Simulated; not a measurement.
# A thicker film of ZnS (110) from five thinner ones

In a field along its normal an insulating film takes a dipole p. Written as a length, p/(ε₀AE), it should grow by 1 − 1/ε for each ångström added.

Set-up. Plane waves with PAW datasets (the program's set soft_2), PBEsol; zincblende films relaxed at a bulk in-plane lattice constant near the measured one, then held in weak fields of both signs with a dipole correction (A is the cell's area, E the outer field).

```tsv
run	distance between the outer atoms (Å)	p/(ε₀AE) (Å)
5 units	7.756	8.246
6 units	9.654	9.817
8 units	13.410	12.955
9 units	15.287	14.524
12 units	20.926	19.230
16 units	28.446	?
```

**Question.** What value belongs in the row marked “?”, and how far can the other rows tell?

A least-squares line through the 5 rows shown has slope 0.8344 and intercept 1.7679; no row lies more than 0.006 Å off it. That slope means ε = 1/(1 − 0.8344) = 6.04. At 28.446 it gives 0.8344 × 28.446 + 1.7679 = 25.503 Å, beyond the rows fitted. Rounding and scatter of the rows alone allow about ±0.015 Å there.

The run itself gives 25.506 Å: a miss of +0.003 Å, or 0.0 % of the value. The length is met to within 1 %, though ε is more sensitive than the length: the two thickest films give ε = 6.05.

**Limits.** This is the electronic response alone. A unit is one step of the cut along the normal (a plane, a pair of planes or a cell), and the layers relax along it, away from their bulk spacing where the functional's lattice constant differs from the one held.

Wall times in the study that this comes from, which may hold more runs than are used here (PBEsol, ZnS, k-mesh 8×6×1, cutoff 420 eV), all on 16 threads of Arm Neoverse V2, shared host:

| run | atoms | runs | wall time |
| --- | --- | --- | --- |
| relaxation of atoms | 10 | 3 | 15 to 30 s each |
| SCF | 10 | 3 | 6.5 to 7.1 s each |
| relaxation of atoms | 12 | 1 | 31 s |
| SCF | 12 | 3 | 8 to 9.3 s each |
| relaxation of atoms | 16 | 3 | 28 to 62 s each |
| SCF | 16 | 3 | 14 to 16 s each |
| relaxation of atoms | 18 | 1 | 79 s |
| SCF | 18 | 3 | 18 to 22 s each |
| relaxation of atoms | 24 | 3 | 74 s to 2.1 min each |
| SCF | 24 | 3 | 30 to 36 s each |
| relaxation of atoms | 32 | 1 | 4.9 min |
| SCF and DOS | 32 | 1 | 60 s |
| SCF | 32 | 2 | 66 to 67 s each |

[Logs are printed without paths, hosts, clocks, repeated set-up lines and the standing remarks that a program may print on its own settings, such as how far it seeks lower states.]
